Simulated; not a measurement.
# Calculated records

## Random alloy of the zinc-blende GaP-InP line, x = 0.125 (64 atoms): from LDA to hybrid functionals

The cell holds 64 atoms: 28 Ga, 32 P and 4 In. Cell: a = 11.133 Å, b = 11.133 Å, c = 11.133 Å, α = 90.0°, β = 90.0°, γ = 90.0°. It derives from GaP (zinc-blende GaP-InP) and InP, repeated 2×2×2. zinc-blende GaP-InP: 64 atoms, 4 of 32 Ga sites given to In at random, cell and internal coordinates interpolated linearly between the end members (Vegard's rule); not relaxed, displaced by a Gaussian of 0.02 A. Lattice constants are starting values near those of PBE.

* method: Kohn-Sham DFT, PBE, PAW (set soft_2), plane waves (and 7 further levels or steps)
* program: unnamed code
* settings of one run: cutoff 420 eV, 1×1×1 k-mesh, fixed occupations, threads 4, repeats 1×1×1, PAW set soft 2
* cost: 9 runs, 36 min in all on 4 threads of Intel Xeon Platinum 8488C (Sapphire Rapids), shared host (the runs of this entry)
* notes: One k-point samples the zone, so gaps and level spacings can miss the band edges. The geometry was built by rule, was displaced at random and isn’t relaxed at this level: its force components are 0.51 eV/Å r.m.s. The host structure and its lattice constant were typed by rule, without a check against the phase diagram.
* free energy per atom: -2383.0693 eV/atom
* density: 4.095 g/cm³
* pressure: 0.7557 GPa
* r.m.s. force component: 0.5114 eV/Å
* spacing of highest filled and lowest empty level: 1.272 eV
* wall time of the 8 DFT runs: 36 min

In order of size, the gap is 1.05 eV (LDA), 1.19 eV (PBEsol), 1.27 eV (PBE), 1.70 eV (r2SCAN), 2.20 eV (HSE06), 2.46 eV (B3LYP) and 2.89 eV (PBE0). Among the changes of functional, dispersion, potentials or spin set against this reference that can be judged, functional LDA moves the forces most, by 32 meV/Å r.m.s. (6.3 %). Left aside here: functional HSE06, support functions (16 meV/Å).

[Hosts, paths, dates, database ids (printed as entryN), source tags and the programs' standing remarks are cut or masked in the printed files.]
